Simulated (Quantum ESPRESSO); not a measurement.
# 1T-NiCl2, 1 layer: parallel layout and speed, part 2 of 4

Wanted: time, iterations and memory of 1T-NiCl2, 1 layer by layout of ranks, pools and threads.

Quantum ESPRESSO 7.5; plane-wave DFT, PBE, GBRV ultrasoft pseudopotentials.

So far. Step 2 (Self-consistent run: 4 ranks, 4 pools, 1 thread a rank): Inside the slab this potential holds the local part of the pseudopotentials, which can be repulsive at the nuclei; only its value in the vacuum has a meaning of its own.

**3. Self-consistent run: 4 ranks, 2 pools, 1 thread a rank**

Contents of c1.in:

```
&control
  prefix = 'c1'
  outdir = './out'
  pseudo_dir = './pseudo'
  calculation = 'scf'
  tprnfor = .true.
/
&system
  ibrav = 0
  nat = 3
  ntyp = 2
  ecutwfc = 40
  ecutrho = 200
  occupations = 'smearing'
  smearing = 'fd'
  degauss = 0.004
  assume_isolated = 'esm'
  esm_bc = 'bc1'
  nspin = 2
  starting_magnetization(2) = 0.33
/
&electrons
  conv_thr = 1e-07
  mixing_beta = 0.4
  electron_maxstep = 120
  mixing_mode = 'local-TF'
/
ATOMIC_SPECIES
  Cl  35.4500  cl_pbe_v1.4.uspp.F.UPF
  Ni  58.6934  ni_pbe_v1.4.uspp.F.UPF
CELL_PARAMETERS angstrom
  3.50000000000000 0.00000000000000 0.00000000000000
  -1.75000000000000 3.03108891324554 0.00000000000000
  0.00000000000000 0.00000000000000 18.82886923170211
ATOMIC_POSITIONS crystal
  Cl  0.666666666667 0.333333333333 -0.048565561989
  Ni  0.000000000000 0.000000000000 0.000000000000
  Cl  0.333333333333 0.666666666667 0.048565561989
K_POINTS automatic
  12 12 1 0 0 0
```

Run with:

```bash
$ OMP_NUM_THREADS=1 mpirun -n 4 pw.x -nk 2 -in c1.in > c1.out
```

Output:

```text
[banner, memory and clock lines left out]
Program PWSCF v.7.5 starts
[...]
Message from routine setup:
[...]
number of electrons       =        32.00
     number of Kohn-Sham states=           20
     kinetic-energy cutoff     =      40.0000  Ry
     charge density cutoff     =     200.0000  Ry
[...]
number of k points=    19  Fermi-Dirac smearing, width (Ry)=  0.0040
[...]
Dense  grid:    64295 G-vectors     FFT dimensions: (  30,  30, 162)
[...]
negative rho (up, down):  1.748E-02 1.703E-02
     Starting wfcs are   21 randomized atomic wfcs
[...]
negative rho (up, down):  4.402E-02 3.205E-02
[...]
estimated scf accuracy    <      31.49003389 Ry
     total magnetization       =     0.80 Bohr mag/cell
     absolute magnetization    =     2.28 Bohr mag/cell
[...]
negative rho (up, down):  4.125E-02 3.315E-02
[...]
estimated scf accuracy    <       0.46296993 Ry
     total magnetization       =     2.00 Bohr mag/cell
     absolute magnetization    =     2.13 Bohr mag/cell
[...]
negative rho (up, down):  3.597E-02 3.218E-02
[...]
estimated scf accuracy    <       0.21427615 Ry
     total magnetization       =     2.00 Bohr mag/cell
     absolute magnetization    =     2.08 Bohr mag/cell
[...]
negative rho (up, down):  3.312E-02 3.115E-02
[...]
estimated scf accuracy    <       0.03076039 Ry
     total magnetization       =     2.00 Bohr mag/cell
     absolute magnetization    =     2.09 Bohr mag/cell
[...]
negative rho (up, down):  2.988E-02 2.887E-02
[...]
estimated scf accuracy    <       0.00765245 Ry
     total magnetization       =     2.00 Bohr mag/cell
     absolute magnetization    =     2.07 Bohr mag/cell
[...]
negative rho (up, down):  2.832E-02 2.733E-02
[...]
estimated scf accuracy    <       0.00474945 Ry
     total magnetization       =     2.00 Bohr mag/cell
     absolute magnetization    =     2.07 Bohr mag/cell
[...]
negative rho (up, down):  2.396E-02 2.296E-02
[...]
estimated scf accuracy    <       0.00105177 Ry
     total magnetization       =     2.00 Bohr mag/cell
     absolute magnetization    =     2.07 Bohr mag/cell
[...]
negative rho (up, down):  2.125E-02 2.020E-02
[...]
estimated scf accuracy    <       0.00267087 Ry
     total magnetization       =     2.00 Bohr mag/cell
     absolute magnetization    =     2.06 Bohr mag/cell
[...]
negative rho (up, down):  1.883E-02 1.776E-02
[...]
estimated scf accuracy    <       0.00057466 Ry
     total magnetization       =     2.00 Bohr mag/cell
     absolute magnetization    =     2.06 Bohr mag/cell
[...]
negative rho (up, down):  1.684E-02 1.607E-02
[...]
estimated scf accuracy    <       0.00039699 Ry
     total magnetization       =     2.00 Bohr mag/cell
     absolute magnetization    =     2.06 Bohr mag/cell
[...]
negative rho (up, down):  1.583E-02 1.539E-02
[...]
estimated scf accuracy    <       0.00048773 Ry
     total magnetization       =     2.00 Bohr mag/cell
     absolute magnetization    =     2.06 Bohr mag/cell
[...]
negative rho (up, down):  1.581E-02 1.543E-02
[...]
estimated scf accuracy    <       0.00009795 Ry
     total magnetization       =     2.00 Bohr mag/cell
     absolute magnetization    =     2.06 Bohr mag/cell
[...]
negative rho (up, down):  1.575E-02 1.544E-02
[...]
estimated scf accuracy    <       0.00002988 Ry
     total magnetization       =     2.00 Bohr mag/cell
     absolute magnetization    =     2.06 Bohr mag/cell
[...]
negative rho (up, down):  1.574E-02 1.540E-02
[...]
estimated scf accuracy    <       0.00001648 Ry
     total magnetization       =     2.00 Bohr mag/cell
     absolute magnetization    =     2.06 Bohr mag/cell
[...]
negative rho (up, down):  1.575E-02 1.542E-02
[...]
estimated scf accuracy    <       0.00000205 Ry
     total magnetization       =     2.00 Bohr mag/cell
     absolute magnetization    =     2.06 Bohr mag/cell
[...]
negative rho (up, down):  1.576E-02 1.543E-02
[...]
estimated scf accuracy    <       0.00000243 Ry
     total magnetization       =     2.00 Bohr mag/cell
     absolute magnetization    =     2.06 Bohr mag/cell
[...]
negative rho (up, down):  1.577E-02 1.545E-02
[...]
estimated scf accuracy    <       0.00000061 Ry
     total magnetization       =     2.00 Bohr mag/cell
     absolute magnetization    =     2.06 Bohr mag/cell
[...]
negative rho (up, down):  1.576E-02 1.543E-02
[...]
estimated scf accuracy    <       0.00000244 Ry
     total magnetization       =     2.00 Bohr mag/cell
     absolute magnetization    =     2.06 Bohr mag/cell
[...]
negative rho (up, down):  1.577E-02 1.543E-02
[...]
the Fermi energy is    -5.3626 ev
!    total energy              =    -409.88140703 Ry
     estimated scf accuracy    <       0.00000010 Ry
     smearing contrib. (-TS)   =      -0.00005342 Ry
     internal energy E=F+TS    =    -409.88135361 Ry
[...]
one-electron contribution =     291.87534768 Ry
     hartree contribution      =    -148.97564314 Ry
     xc contribution           =     -54.75929608 Ry
     ewald contribution        =    -498.02176207 Ry
     total magnetization       =     2.00 Bohr mag/cell
     absolute magnetization    =     2.06 Bohr mag/cell
     convergence has been achieved in  19 iterations
     negative rho (up, down):  1.577E-02 1.543E-02
[...]
Total force =     0.241513     Total SCF correction =     0.001069
[...]
```

Wall time 75 s (4 MPI ranks of Arm Neoverse V1, shared host); peak memory 0.41 GiB; 5 min of CPU time.

This step gave:

```
Fermi energy                                                   : -5.363 eV
vacuum line at the lower end of the cell, over the Fermi level : 5.363 eV
vacuum line at the upper end of the cell, over the Fermi level : 5.363 eV
```

The program's own clock; routines nest. Time by routine:

```csv
routine,wall time (s),calls
PWSCF,74.11,1
electrons,72.48,1
c_bands,57.38,19
cegterg,51.77,361
h_psi,39.96,4445
fftw,36.87,64366
vloc_psi,35.11,4445
sum_band,8.9,19
calbec,2.93,4882
mix_rho,2.81,19
newd,2.48,20
h_psi:calbec,2.37,4445
add_vuspsi,2.34,4445
s_psi,2.21,4445
```

Counted from each run's own zero (the Fermi level), the vacuum level differs from the first run's by +0 meV.

**4. SCF with pw.x: 4 ranks, 1 pool, 1 thread a rank**

c2.in is the input of step 3 with these lines changed:

```diff
@@ -1,3 +1,3 @@
 &control
-  prefix = 'c1'
+  prefix = 'c2'
   outdir = './out'
```

Run with:

```bash
$ OMP_NUM_THREADS=1 mpirun -n 4 pw.x -nk 1 -in c2.in > c2.out
```

Output:

```text
[banner, memory and clock lines left out]
Program PWSCF v.7.5 starts
[...]
Message from routine setup:
[...]
number of electrons       =        32.00
     number of Kohn-Sham states=           20
     kinetic-energy cutoff     =      40.0000  Ry
     charge density cutoff     =     200.0000  Ry
[...]
number of k points=    19  Fermi-Dirac smearing, width (Ry)=  0.0040
[...]
Dense  grid:    64295 G-vectors     FFT dimensions: (  30,  30, 162)
[...]
negative rho (up, down):  1.748E-02 1.703E-02
     Starting wfcs are   21 randomized atomic wfcs
[...]
negative rho (up, down):  4.253E-02 3.282E-02
[...]
estimated scf accuracy    <      31.36649140 Ry
     total magnetization       =     0.88 Bohr mag/cell
     absolute magnetization    =     2.26 Bohr mag/cell
[...]
negative rho (up, down):  4.039E-02 3.391E-02
[...]
estimated scf accuracy    <       0.47100214 Ry
     total magnetization       =     2.00 Bohr mag/cell
     absolute magnetization    =     2.13 Bohr mag/cell
[...]
negative rho (up, down):  3.596E-02 3.274E-02
[...]
estimated scf accuracy    <       0.21596175 Ry
     total magnetization       =     2.00 Bohr mag/cell
     absolute magnetization    =     2.08 Bohr mag/cell
[...]
negative rho (up, down):  3.334E-02 3.156E-02
[...]
estimated scf accuracy    <       0.03112395 Ry
     total magnetization       =     2.00 Bohr mag/cell
     absolute magnetization    =     2.08 Bohr mag/cell
[...]
negative rho (up, down):  3.010E-02 2.917E-02
[...]
estimated scf accuracy    <       0.00753676 Ry
     total magnetization       =     2.00 Bohr mag/cell
     absolute magnetization    =     2.07 Bohr mag/cell
[...]
negative rho (up, down):  2.863E-02 2.764E-02
[...]
estimated scf accuracy    <       0.00474167 Ry
     total magnetization       =     2.00 Bohr mag/cell
     absolute magnetization    =     2.07 Bohr mag/cell
[...]
negative rho (up, down):  2.374E-02 2.268E-02
[...]
estimated scf accuracy    <       0.00105859 Ry
     total magnetization       =     2.00 Bohr mag/cell
     absolute magnetization    =     2.07 Bohr mag/cell
[...]
negative rho (up, down):  2.136E-02 2.028E-02
[...]
estimated scf accuracy    <       0.00323669 Ry
     total magnetization       =     2.00 Bohr mag/cell
     absolute magnetization    =     2.06 Bohr mag/cell
[...]
negative rho (up, down):  1.858E-02 1.754E-02
[...]
estimated scf accuracy    <       0.00065442 Ry
     total magnetization       =     2.00 Bohr mag/cell
     absolute magnetization    =     2.06 Bohr mag/cell
[...]
negative rho (up, down):  1.641E-02 1.572E-02
[...]
estimated scf accuracy    <       0.00035833 Ry
     total magnetization       =     2.00 Bohr mag/cell
     absolute magnetization    =     2.06 Bohr mag/cell
[...]
negative rho (up, down):  1.571E-02 1.538E-02
[...]
estimated scf accuracy    <       0.00032842 Ry
     total magnetization       =     2.00 Bohr mag/cell
     absolute magnetization    =     2.06 Bohr mag/cell
[...]
negative rho (up, down):  1.585E-02 1.546E-02
[...]
estimated scf accuracy    <       0.00004168 Ry
     total magnetization       =     2.00 Bohr mag/cell
     absolute magnetization    =     2.06 Bohr mag/cell
[...]
negative rho (up, down):  1.578E-02 1.545E-02
[...]
estimated scf accuracy    <       0.00004438 Ry
     total magnetization       =     2.00 Bohr mag/cell
     absolute magnetization    =     2.06 Bohr mag/cell
[...]
negative rho (up, down):  1.580E-02 1.546E-02
[...]
estimated scf accuracy    <       0.00002753 Ry
     total magnetization       =     2.00 Bohr mag/cell
     absolute magnetization    =     2.06 Bohr mag/cell
[...]
negative rho (up, down):  1.576E-02 1.542E-02
[...]
estimated scf accuracy    <       0.00000661 Ry
     total magnetization       =     2.00 Bohr mag/cell
     absolute magnetization    =     2.06 Bohr mag/cell
[...]
negative rho (up, down):  1.578E-02 1.545E-02
[...]
estimated scf accuracy    <       0.00001246 Ry
     total magnetization       =     2.00 Bohr mag/cell
     absolute magnetization    =     2.06 Bohr mag/cell
[...]
negative rho (up, down):  1.577E-02 1.544E-02
[...]
estimated scf accuracy    <       0.00000061 Ry
     total magnetization       =     2.00 Bohr mag/cell
     absolute magnetization    =     2.06 Bohr mag/cell
[...]
negative rho (up, down):  1.578E-02 1.545E-02
[...]
estimated scf accuracy    <       0.00000014 Ry
     total magnetization       =     2.00 Bohr mag/cell
     absolute magnetization    =     2.06 Bohr mag/cell
[...]
negative rho (up, down):  1.577E-02 1.544E-02
[...]
estimated scf accuracy    <       0.00000015 Ry
     total magnetization       =     2.00 Bohr mag/cell
     absolute magnetization    =     2.06 Bohr mag/cell
[...]
negative rho (up, down):  1.577E-02 1.543E-02
[...]
the Fermi energy is    -5.3610 ev
!    total energy              =    -409.88140713 Ry
     estimated scf accuracy    <       0.00000003 Ry
     smearing contrib. (-TS)   =      -0.00005342 Ry
     internal energy E=F+TS    =    -409.88135371 Ry
[...]
one-electron contribution =     291.87836268 Ry
     hartree contribution      =    -148.97863449 Ry
     xc contribution           =     -54.75931983 Ry
     ewald contribution        =    -498.02176207 Ry
     total magnetization       =     2.00 Bohr mag/cell
     absolute magnetization    =     2.06 Bohr mag/cell
     convergence has been achieved in  20 iterations
     negative rho (up, down):  1.577E-02 1.543E-02
[...]
Total force =     0.241778     Total SCF correction =     0.000529
[...]
```

Elapsed: 74 s, on 4 MPI ranks; peak memory 0.5 GiB; 5 min of CPU time.

Read from the output:

| Item | Value |
| --- | --- |
| Fermi energy | -5.361 eV |
| vacuum line at the lower end of the cell, over the Fermi level | 5.361 eV |
| vacuum line at the upper end of the cell, over the Fermi level | 5.361 eV |

The program's own clock; routines nest. Time by routine:

| routine | wall time (s) | calls |
| --- | --- | --- |
| PWSCF | 73.87 | 1 |
| electrons | 72.24 | 1 |
| c_bands | 58.26 | 20 |
| cegterg | 56.93 | 760 |
| h_psi | 42.97 | 9013 |
| fftw | 39.79 | 133210 |
| vloc_psi | 37.86 | 9013 |
| sum_band | 9.47 | 20 |
| cdiaghg | 3.62 | 8975 |
| calbec | 3.15 | 9925 |
| h_psi:calbec | 2.55 | 9013 |
| newd | 2.41 | 21 |
| add_vuspsi | 2.36 | 9013 |
| s_psi | 2.24 | 9013 |

Counted from each run's own zero (the Fermi level), the vacuum level differs from the first run's by -1 meV.

**5. SCF with pw.x: 2 ranks, 2 pools, 2 threads a rank**

c3.in is the input of step 4 with these lines changed:

```diff
@@ -1,3 +1,3 @@
 &control
-  prefix = 'c2'
+  prefix = 'c3'
   outdir = './out'
```

Run with:

```bash
$ OMP_NUM_THREADS=2 mpirun -n 2 pw.x -nk 2 -in c3.in > c3.out
```

Output:

```text
[banner, memory and clock lines left out]
Program PWSCF v.7.5 starts
[...]
Message from routine setup:
[...]
number of electrons       =        32.00
     number of Kohn-Sham states=           20
     kinetic-energy cutoff     =      40.0000  Ry
     charge density cutoff     =     200.0000  Ry
[...]
number of k points=    19  Fermi-Dirac smearing, width (Ry)=  0.0040
[...]
Dense  grid:    64295 G-vectors     FFT dimensions: (  30,  30, 162)
[...]
negative rho (up, down):  1.748E-02 1.703E-02
     Starting wfcs are   21 randomized atomic wfcs
[...]
negative rho (up, down):  4.306E-02 3.248E-02
[...]
estimated scf accuracy    <      31.33045615 Ry
     total magnetization       =     0.83 Bohr mag/cell
     absolute magnetization    =     2.28 Bohr mag/cell
[...]
negative rho (up, down):  4.050E-02 3.348E-02
[...]
estimated scf accuracy    <       0.47120374 Ry
     total magnetization       =     2.00 Bohr mag/cell
     absolute magnetization    =     2.13 Bohr mag/cell
[...]
negative rho (up, down):  3.547E-02 3.220E-02
[...]
estimated scf accuracy    <       0.21053797 Ry
     total magnetization       =     2.00 Bohr mag/cell
     absolute magnetization    =     2.08 Bohr mag/cell
[...]
negative rho (up, down):  3.281E-02 3.100E-02
[...]
estimated scf accuracy    <       0.02740245 Ry
     total magnetization       =     2.00 Bohr mag/cell
     absolute magnetization    =     2.09 Bohr mag/cell
[...]
negative rho (up, down):  2.957E-02 2.860E-02
[...]
estimated scf accuracy    <       0.00738157 Ry
     total magnetization       =     2.00 Bohr mag/cell
     absolute magnetization    =     2.07 Bohr mag/cell
[...]
negative rho (up, down):  2.799E-02 2.702E-02
[...]
estimated scf accuracy    <       0.00384366 Ry
     total magnetization       =     2.00 Bohr mag/cell
     absolute magnetization    =     2.07 Bohr mag/cell
[...]
negative rho (up, down):  2.414E-02 2.311E-02
[...]
estimated scf accuracy    <       0.00094551 Ry
     total magnetization       =     2.00 Bohr mag/cell
     absolute magnetization    =     2.07 Bohr mag/cell
[...]
negative rho (up, down):  2.050E-02 1.940E-02
[...]
estimated scf accuracy    <       0.00166828 Ry
     total magnetization       =     2.00 Bohr mag/cell
     absolute magnetization    =     2.06 Bohr mag/cell
[...]
negative rho (up, down):  1.844E-02 1.744E-02
[...]
estimated scf accuracy    <       0.00068198 Ry
     total magnetization       =     2.00 Bohr mag/cell
     absolute magnetization    =     2.06 Bohr mag/cell
[...]
negative rho (up, down):  1.597E-02 1.545E-02
[...]
estimated scf accuracy    <       0.00031936 Ry
     total magnetization       =     2.00 Bohr mag/cell
     absolute magnetization    =     2.06 Bohr mag/cell
[...]
negative rho (up, down):  1.566E-02 1.535E-02
[...]
estimated scf accuracy    <       0.00009674 Ry
     total magnetization       =     2.00 Bohr mag/cell
     absolute magnetization    =     2.06 Bohr mag/cell
[...]
negative rho (up, down):  1.575E-02 1.544E-02
[...]
estimated scf accuracy    <       0.00001060 Ry
     total magnetization       =     2.00 Bohr mag/cell
     absolute magnetization    =     2.06 Bohr mag/cell
[...]
negative rho (up, down):  1.576E-02 1.545E-02
[...]
estimated scf accuracy    <       0.00000370 Ry
     total magnetization       =     2.00 Bohr mag/cell
     absolute magnetization    =     2.06 Bohr mag/cell
[...]
negative rho (up, down):  1.577E-02 1.544E-02
[...]
estimated scf accuracy    <       0.00000157 Ry
     total magnetization       =     2.00 Bohr mag/cell
     absolute magnetization    =     2.06 Bohr mag/cell
[...]
negative rho (up, down):  1.577E-02 1.544E-02
[...]
estimated scf accuracy    <       0.00000040 Ry
     total magnetization       =     2.00 Bohr mag/cell
     absolute magnetization    =     2.06 Bohr mag/cell
[...]
negative rho (up, down):  1.577E-02 1.543E-02
[...]
estimated scf accuracy    <       0.00000019 Ry
     total magnetization       =     2.00 Bohr mag/cell
     absolute magnetization    =     2.06 Bohr mag/cell
[...]
negative rho (up, down):  1.577E-02 1.543E-02
[...]
the Fermi energy is    -5.3650 ev
!    total energy              =    -409.88140713 Ry
     estimated scf accuracy    <       0.00000007 Ry
     smearing contrib. (-TS)   =      -0.00005342 Ry
     internal energy E=F+TS    =    -409.88135372 Ry
[...]
one-electron contribution =     291.87730786 Ry
     hartree contribution      =    -148.97747055 Ry
     xc contribution           =     -54.75942896 Ry
     ewald contribution        =    -498.02176207 Ry
     total magnetization       =     2.00 Bohr mag/cell
     absolute magnetization    =     2.06 Bohr mag/cell
     convergence has been achieved in  17 iterations
     negative rho (up, down):  1.577E-02 1.543E-02
[...]
Total force =     0.242192     Total SCF correction =     0.000874
[...]
```

The job ended after 3.6 min (2 MPI ranks; peak memory 0.46 GiB).

Read from the output:

```
Fermi energy                                                   : -5.365 eV
vacuum line at the lower end of the cell, over the Fermi level : 5.365 eV
vacuum line at the upper end of the cell, over the Fermi level : 5.365 eV
```

The program's own clock; routines nest. Time by routine:

```csv
routine,wall time (s),calls
PWSCF,213.9,1
electrons,209.9,1
c_bands,171.6,17
fftw,161,58708
cegterg,158.6,323
h_psi,148.2,4205
vloc_psi,143,4205
sum_band,30.3,17
newd,4.08,18
init_run,3.14,1
calbec,3.06,4604
mix_rho,2.95,17
h_psi:calbec,2.49,4205
add_vuspsi,2.49,4205
```

Counted from each run's own zero (the Fermi level), the vacuum level differs from the first run's by +3 meV.

[end of part 2 of 4]

[Logs are printed without paths, hosts, clocks, repeated set-up lines and the standing remarks that a program may print on its own settings, such as how far it seeks lower states.]

[Hosts, paths, dates, database ids (printed as entryN), source tags and the programs' standing remarks are cut or masked in the printed files.]

[Maps of the electrostatic potential energy from the unnamed code leave out the sawtooth potential of an applied field or a dipole correction, so their vacuum need not be flat; planar profiles and work functions include it.]
